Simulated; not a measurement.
# Scatterers in a linear C chain, part 2 of 4

Wanted: T(E), conductance and thermopower of the chain with each of a few defects.

DFT PBEsol, plane waves, PAW; relaxation of a chain's period (the session's first sound run).

So far. Step 2 (The relaxed wire): The cell's length comes to 1.281 Å with no moment.

### Step 3. Bands of the perfect wire

This step: DFT PBEsol, plane waves, PAW; channels and complex bands of a perfect chain.

At the relaxed period the Bloch states of the perfect chain are found at each energy: those that move forward count the open channels, and those that decay describe how a disturbance dies away inside the wire itself. An energy step of 0.035 eV is under the 0.039 eV that the program asks for its thermal average at 300 K.

File input.yaml:

```yaml
crystal:
  lattice:
    - [7.5, 0.0, 0.0]
    - [0.0, 7.5, 0.0]
    - [0.0, 0.0, 1.2811296275]
  atoms:
    - { symbol: C, position: [0.5, 0.5, 0.0] }
kpoints:
  mp_grid: { grid: [1, 1, 63] }
scf:
  occupations: { method: fermi_dirac, width: 0.05 }
hamiltonian:
  xc: pbesol
output:
  transmission:
    e_range: [-2, 2]
    de: 0.035
    kmesh: [1, 1]
    reduced_basis: true
    leads: [[0, 0]]
```

The run is started by

```
$ dft run input.yaml --threads 4 --pin off --max-ram 8192MiB --backend cpu --events-out ev --progress --plain --runs-dir out
```

Numbers of over 12 decimals in the logs are rounded to 6 here.

The program printed:

```text
[...]
Crystal: 1 atoms, lattice volume = 72.064 Å³
Basis set: ecut = 420 eV, 1389 PW (Γ)
Bands: 6, of which v1, the nominal top of the filled ones, is band 2 counted from 1 (1 counted from 0)
Symmetry: 16 space group operations
[...]
k-points: 32 of 63
[...]
SCF iter   1: F=—  HF=-245.585114 eV  |F-HF|=—  |Δ(HF+E_count)|=         —  Δρ=3.01e-3  dr2=2.47e-3  ethr=1.77e-3  ⟨swp⟩=5.6  Hψ=1647  notcnv=0
[...]
SCF iter   6: F=-245.587383 eV  HF=-245.587383 eV  |F-HF|=8.67e-12  |Δ(HF+E_count)|=   1.93e-9  Δρ=1.44e-7  dr2=1.37e-11  ethr=4.26e-12  ⟨swp⟩=2.8  Hψ=761  notcnv=0
SCF 1 converged in 6 iterations: F = -245.587383 eV  dr2 = 1.37e-11
[...]
transmission: 2 of 12 steps passed
transmission: 4 of 12 steps passed
[...]
transmission: 12 of 12 steps passed
SCF converged after 6 iterations
Free energy (F): -245.587383 eV
[...]
Internal energy: -245.583812 eV  (E = F + TS)
E sigma→0 (E₀):  -245.585598 eV
Entropy (-TS):   -0.003571 eV (-3.571 meV/atom)
Fermi energy:    -3.723891 eV
[...]
--- Band table (eV; the first three rows and the last of 32) ---
[...]
--- Transmission ---
  basis      : 497 plane waves across, 2 finite elements along
  points     : 1, standing for a mesh of 1 x 1
  filling    : by the input's occupations and mesh, since the crystals that have channels conduct as metals do. If one of these is a semiconductor, that mesh has misplaced its level
  energies   : 115 from -2.000000 to 1.990000 eV about the Fermi level, 0.035000 eV apart; the leads are filled to 0.000000 eV, and channels, transmission and decay are at -0.005000 eV
  crystal 0  : C1, at the sites [0, 0], period 1.2811 Å: whole cells are its period
    offset         : up to 0.0000 Å between an atom of the period and one for which it stands
    filled         : 112.8 meV over the level at which it is neutral
    channels       : 2.000000e0 a spin
    conductance    : 2.7549e14 S/m² at 300 K; may be off by some 0.0 % by where its bands' edges are placed, 0.0 % from the distance to neutral
```

The job ended after 3.2 s (4 threads of Arm Neoverse V2, shared host; peak memory 0.4 GiB; 9.6 s of CPU time).

The column dr2 measures how far the density is from self-consistency, as an energy; F and HF (Harris–Foulkes) agree once it is small.

Numbers from this step:

- energy at zero smearing: -245.5856 eV
- channels at the energy nearest the Fermi level, one spin: 2
- conductance of the lead as this run defines it: 2.000 G₀
- band gap: 0 eV

The open channels of the lead, one spin stays at 2 for energy from -2 to 1.99 eV.

The slowest values at each energy, most degenerate partners merged, listed up to 1.5 1/Å. Table of Im kz of the slowest decaying states by energy, zero at the Fermi level:

```
energy (eV)  decay 1 (Å⁻¹)  decay 2 (Å⁻¹)  decay 3 (Å⁻¹)  decay 4 (Å⁻¹)
     -2.000          0.877           1.28           1.48              -
     -1.790          0.879           1.26           1.46              -
     -1.615          0.880           1.24           1.44           1.49
     -1.405          0.881           1.22           1.42           1.47
     -1.195          0.882           1.19           1.40           1.45
     -0.985          0.882           1.17           1.38           1.43
     -0.810          0.881           1.15           1.37           1.42
     -0.600          0.881           1.13           1.35           1.40
     -0.390          0.879           1.10           1.33           1.38
     -0.215          0.878           1.08           1.31           1.36
     -0.005          0.876           1.05           1.29           1.34
      0.205          0.873           1.02           1.26           1.32
      0.415          0.870          0.996           1.24           1.30
      0.590          0.868          0.972           1.22           1.28
      0.800          0.864          0.943           1.20           1.26
      1.010          0.859          0.912           1.18           1.24
      1.185          0.856          0.886           1.16           1.22
      1.395          0.850          0.853           1.13           1.20
      1.605          0.819          0.845           1.11           1.17
      1.815          0.784          0.839           1.09           1.15
```

By hand: the program gives 2.7549 × 10^14 S/m² over the cell's cross-section of 56.25 Å² = 5.625 × 10^-19 m², so one cell conducts 1.550 × 10^-4 S. Divided by G0 = 2e²/h = 7.748 × 10^-5 S this is 2.00 G0, a resistance of 6.45 kΩ.

At the computed energy nearest the Fermi level there are 2 channels a spin, and the thermal average gives 2.00 G₀.

### Step 4. Relaxation of the scattering region, 16 atoms, defect one C replaced by Bi

This step: DFT PBEsol, plane waves, PAW; relaxation of a junction in a chain, ends held.

System of this step: linear C chain, one C replaced by Bi. The cell holds 16 atoms: 15 C and 1 Bi. Its edges and angles: a = 7.500 Å, b = 7.500 Å, c = 21.794 Å, α = 90.0°, β = 90.0°, γ = 90.0°. Regions: held atoms, 7 atoms (7 C); free atoms, 9 atoms (8 C and 1 Bi). Vacuum lies along a and b. The structure's axis is c.

9 atoms at the defect are free to relax, while 7 stay where the perfect chain has them, so that the ends still repeat as a lead.

File input.yaml:

```yaml
crystal:
  lattice:
    - [7.5, 0.0, 0.0]
    - [0.0, 7.5, 0.0]
    - [0.0, 0.0, 21.7940740398]
  atoms:
    - { symbol: C, position: [0.5, 0.5, 0.0] }
    - { symbol: C, position: [0.5, 0.5, 0.058783393] }
    - { symbol: C, position: [0.5, 0.5, 0.117566787] }
    - { symbol: C, position: [0.5, 0.5, 0.17635018] }
    - { symbol: C, position: [0.5, 0.5, 0.235133573] }
    - { symbol: C, position: [0.5, 0.5, 0.293916967] }
    - { symbol: C, position: [0.5, 0.5, 0.35270036] }
    - { symbol: C, position: [0.5, 0.5, 0.411483754] }
    - { symbol: Bi, position: [0.5, 0.5, 0.5] }
    - { symbol: C, position: [0.5, 0.5, 0.588516246] }
    - { symbol: C, position: [0.5, 0.5, 0.64729964] }
    - { symbol: C, position: [0.5, 0.5, 0.706083033] }
    - { symbol: C, position: [0.5, 0.5, 0.764866427] }
    - { symbol: C, position: [0.5, 0.5, 0.82364982] }
    - { symbol: C, position: [0.5, 0.5, 0.882433213] }
    - { symbol: C, position: [0.5, 0.5, 0.941216607] }
kpoints:
  mp_grid: { grid: [1, 1, 3] }
scf:
  occupations: { method: fermi_dirac, width: 0.05 }
hamiltonian:
  xc: pbesol
relax:
  constraints: [{ sites: [0, 1, 2, 3, 13, 14, 15] }]
  f_tol: 0.03
  max_steps: 40
```

The program printed:

```text
[...]
Crystal: 16 atoms, lattice volume = 1225.917 Å³
Basis set: ecut = 420 eV, 23985 PW (Γ), exchange–correlation on 108×108×300 points (8 copies of the dense FFT grid, shifted against one another)
Bands: 54, of which v1, the nominal top of the filled ones, is band 38 counted from 1 (37 counted from 0)
Symmetry: 16 space group operations
[...]
k-points: 2 of 3
[...]
SCF iter   1: F=—  HF=-15919.532037 eV  |F-HF|=—  |Δ(HF+E_count)|=         —  Δρ=1.17e-2  dr2=2.40e0  ethr=1.77e-3  ⟨swp⟩=8.5  Hψ=591  notcnv=0  defer=11
[...]
SCF iter   8: F=-15919.000261 eV  HF=-15919.000265 eV  |F-HF|=3.76e-6  |Δ(HF+E_count)|=   9.91e-6  Δρ=1.61e-5  dr2=5.69e-6  ethr=3.00e-8  ⟨swp⟩=5.0  Hψ=398  notcnv=0
SCF 1 converged in 8 iterations: F = -15919.000261 eV  dr2 = 5.69e-6
[...]
relax step   1: F+E_penalty+E_count = -15919.00026079 eV  Δ(F+E_penalty+E_count) = +0.000e0 eV  max|allowed force component| = 1.370e0 eV/Å  Δτ_max = 0.0000 Å  (8 SCF iters, dr2 threshold 2.25e-5 eV, accepted)
[...]
SCF iter   4: F=-15919.018144 eV  HF=-15919.018182 eV  |F-HF|=3.78e-5  |Δ(HF+E_count)|=   6.45e-6  Δρ=3.20e-5  dr2=4.76e-5  ethr=1.33e-7  ⟨swp⟩=3.0  Hψ=383  notcnv=0
SCF 2 converged in 4 iterations: F = -15919.018144 eV  dr2 = 4.76e-5
relax step   2: F+E_penalty+E_count = -15919.01814375 eV  Δ(F+E_penalty+E_count) = -1.788e-2 eV  max|allowed force component| = 5.147e-1 eV/Å  Δτ_max = 0.0063 Å  (4 SCF iters, dr2 threshold 1.00e-4 eV, accepted)
SCF iter   1: F=—  HF=-15919.026638 eV  |F-HF|=—  |Δ(HF+E_count)|=         —  Δρ=1.11e-3  dr2=4.50e-2  ethr=2.86e-4  ⟨swp⟩=4.0  Hψ=184  notcnv=0  defer=19
[...]
SCF iter   5: F=-15919.022627 eV  HF=-15919.022629 eV  |F-HF|=2.11e-6  |Δ(HF+E_count)|=   4.98e-6  Δρ=1.84e-5  dr2=4.94e-6  ethr=2.21e-8  ⟨swp⟩=5.0  Hψ=351  notcnv=0
SCF 3 converged in 5 iterations: F = -15919.022627 eV  dr2 = 4.94e-6
relax step   3: F+E_penalty+E_count = -15919.02262705 eV  Δ(F+E_penalty+E_count) = -4.483e-3 eV  max|allowed force component| = 5.737e-2 eV/Å  Δτ_max = 0.0054 Å  (5 SCF iters, dr2 threshold 1.66e-5 eV, accepted)
[...]
relax step   4: F+E_penalty+E_count = -15919.02325268 eV  Δ(F+E_penalty+E_count) = -6.256e-4 eV  max|allowed force component| = 4.819e-2 eV/Å  Δτ_max = 0.0040 Å  (7 SCF iters, accepted)
[...]
relax step   5: F+E_penalty+E_count = -15919.02699078 eV  Δ(F+E_penalty+E_count) = -3.738e-3 eV  max|allowed force component| = 1.249e-1 eV/Å  Δτ_max = 0.0245 Å  (12 SCF iters, accepted)
[...]
relax step   6: F+E_penalty+E_count = -15919.03789802 eV  Δ(F+E_penalty+E_count) = -1.091e-2 eV  max|allowed force component| = 1.891e-1 eV/Å  Δτ_max = 0.0355 Å  (11 SCF iters, dr2 threshold 1.10e-5 eV, accepted)
[...]
relax step   7: F+E_penalty+E_count = -15919.04602008 eV  Δ(F+E_penalty+E_count) = -8.122e-3 eV  max|allowed force component| = 4.659e-1 eV/Å  Δτ_max = 0.0778 Å  (10 SCF iters, dr2 threshold 3.58e-5 eV, accepted)
[...]
relax step   8: F+E_penalty+E_count = -15919.04942988 eV  Δ(F+E_penalty+E_count) = -3.410e-3 eV  max|allowed force component| = 3.795e-1 eV/Å  Δτ_max = 0.0368 Å  (9 SCF iters, dr2 threshold 1.00e-4 eV, accepted)
[...]
relax step   9: F+E_penalty+E_count = -15919.05289429 eV  Δ(F+E_penalty+E_count) = -3.464e-3 eV  max|allowed force component| = 1.599e-2 eV/Å  Δτ_max = 0.0119 Å  (8 SCF iters, dr2 threshold 9.55e-5 eV, accepted)
[...]
SCF iter   6: F=-15919.052910 eV  HF=-15919.052910 eV  |F-HF|=5.15e-9  |Δ(HF+E_count)|=   6.87e-8  Δρ=2.45e-6  dr2=8.31e-8  ethr=1.33e-10  ⟨swp⟩=4.5  Hψ=441  notcnv=0
SCF 10 converged in 6 iterations: F = -15919.052910 eV  dr2 = 8.31e-8
relax step  10: F+E_penalty+E_count = -15919.05290965 eV  Δ(F+E_penalty+E_count) = -1.535e-5 eV  max|allowed force component| = 1.381e-2 eV/Å  Δτ_max = 0.0000 Å  (6 SCF iters, accepted)
NSCF: frozen V_eff on 2 k-points
the band table was solved once a step of the walk had ended and its energy, with any forces and stress, was formed, with the checks that follow a solve (847 applications of the Hamiltonian). They found nothing against the state; the energy, forces and stress were not computed again (output.eigenvalues in the input reference)
SCF converged after 6 iterations
Free energy (F): -15919.052910 eV
[...]
Internal energy: -15918.897523 eV  (E = F + TS)
E sigma→0 (E₀):  -15918.975216 eV
Entropy (-TS):   -0.155387 eV (-9.712 meV/atom)
Fermi energy:    -3.421787 eV
[...]
--- Forces (eV/Å), atoms counted from 1 ---
  atom   1  C      0.00000000     0.00000000     0.00000000
  atom   2  C      0.00000000     0.00000000    -0.13259377
  atom   3  C      0.00000000     0.00000000     0.25064219
  atom   4  C      0.00000000     0.00000000    -2.83891509
  atom   5  C     -0.00000000     0.00000000    -0.00302579
  atom   6  C      0.00000000     0.00000000    -0.01381477
  atom   7  C     -0.00000000     0.00000000    -0.00249893
  atom   8  C      0.00000000     0.00000000     0.00423273
  atom   9  Bi     0.00000000     0.00000000     0.00000000
  atom  10  C      0.00000000     0.00000000    -0.00423273
  atom  11  C     -0.00000000     0.00000000     0.00249893
  atom  12  C      0.00000000     0.00000000     0.01381477
  atom  13  C      0.00000000     0.00000000     0.00302579
  atom  14  C      0.00000000     0.00000000     2.83891509
  atom  15  C      0.00000000     0.00000000    -0.25064219
  atom  16  C      0.00000000     0.00000000     0.13259377
  max |Σ_I F_I| component: 1.94e-16 eV/Å
--- Band table (eV) ---
  k-point 0: bands = [... 34 lower, -5.0945, -3.4462, -3.4173, -3.4173, -3.3891, -3.3891, -1.3430, -1.3430, ... 12 higher]
  k-point 1: bands = [... 34 lower, -4.8080, -4.0490, -4.0490, -3.4463, -2.6983, -2.6983, -1.8099, -1.8099, ... 12 higher]
--- Relaxed structure (10 steps of the walk, 10 accepted, 0 SCFs on fresh bases) ---
  F+E_penalty+E_count = -15919.05290965 eV   max|allowed force component| = 1.381e-2 eV/Å
  atoms:
    - { symbol: C, position: [0.5, 0.5, 0.0] }
    - { symbol: C, position: [0.5, 0.5, 0.058783] }
    - { symbol: C, position: [0.5, 0.5, 0.117566787] }
    - { symbol: C, position: [0.5, 0.5, 0.17635018] }
    - { symbol: C, position: [0.5, 0.5, 0.233839] }
    - { symbol: C, position: [0.5, 0.5, 0.290790] }
    - { symbol: C, position: [0.5, 0.5, 0.348777] }
    - { symbol: C, position: [0.5, 0.5, 0.405757] }
    - { symbol: Bi, position: [0.5, 0.5, 0.5] }
    - { symbol: C, position: [0.5, 0.5, 0.594243] }
    - { symbol: C, position: [0.5, 0.5, 0.651223] }
    - { symbol: C, position: [0.5, 0.5, 0.709210] }
    - { symbol: C, position: [0.5, 0.5, 0.766161] }
    - { symbol: C, position: [0.5, 0.5, 0.82364982] }
    - { symbol: C, position: [0.5, 0.5, 0.882433213] }
    - { symbol: C, position: [0.5, 0.5, 0.941216607] }
```

It took 21 s on 4 threads; peak memory 1.3 GiB; 79 s of CPU time.

Relaxation path:

```
step  energy less that of the first step (eV)  largest force component (eV/Å)
   1                                   0.0000                          1.3695
   2                                  -0.0179                          0.5147
   3                                  -0.0224                          0.0574
   4                                  -0.0230                          0.0482
   5                                  -0.0267                          0.1249
   6                                  -0.0376                          0.1891
   7                                  -0.0458                          0.4659
   8                                  -0.0492                          0.3795
   9                                  -0.0526                          0.0160
  10                                  -0.0526                          0.0138
```

The run keeps the 16 symmetry operations that it works with, so distortions that break them were not tested.

The atoms that moved most (Å):

```
atom     dx     dy      dz  length
  C8  0.000  0.000  -0.125   0.125
 C10  0.000  0.000   0.125   0.125
  C7  0.000  0.000  -0.086   0.086
 C11  0.000  0.000   0.086   0.086
  C6  0.000  0.000  -0.068   0.068
 C12  0.000  0.000   0.068   0.068
 C13  0.000  0.000   0.028   0.028
  C5  0.000  0.000  -0.028   0.028
```

This step gave:

```
energy at zero smearing : -15918.9752 eV
```

The largest force component on a free atom ends at 0.014 eV/Å, under the limit of 0.03. Bi ends nearest to C at 2.05 Å and C at 2.05 Å.

(Part 2 of 4 ends here.)

[Logs are printed without paths, hosts, clocks, repeated set-up lines and the standing remarks that a program may print on its own settings, such as how far it seeks lower states.]

[Hosts, paths, dates, database ids (printed as entryN), source tags and the programs' standing remarks are cut or masked in the printed files.]
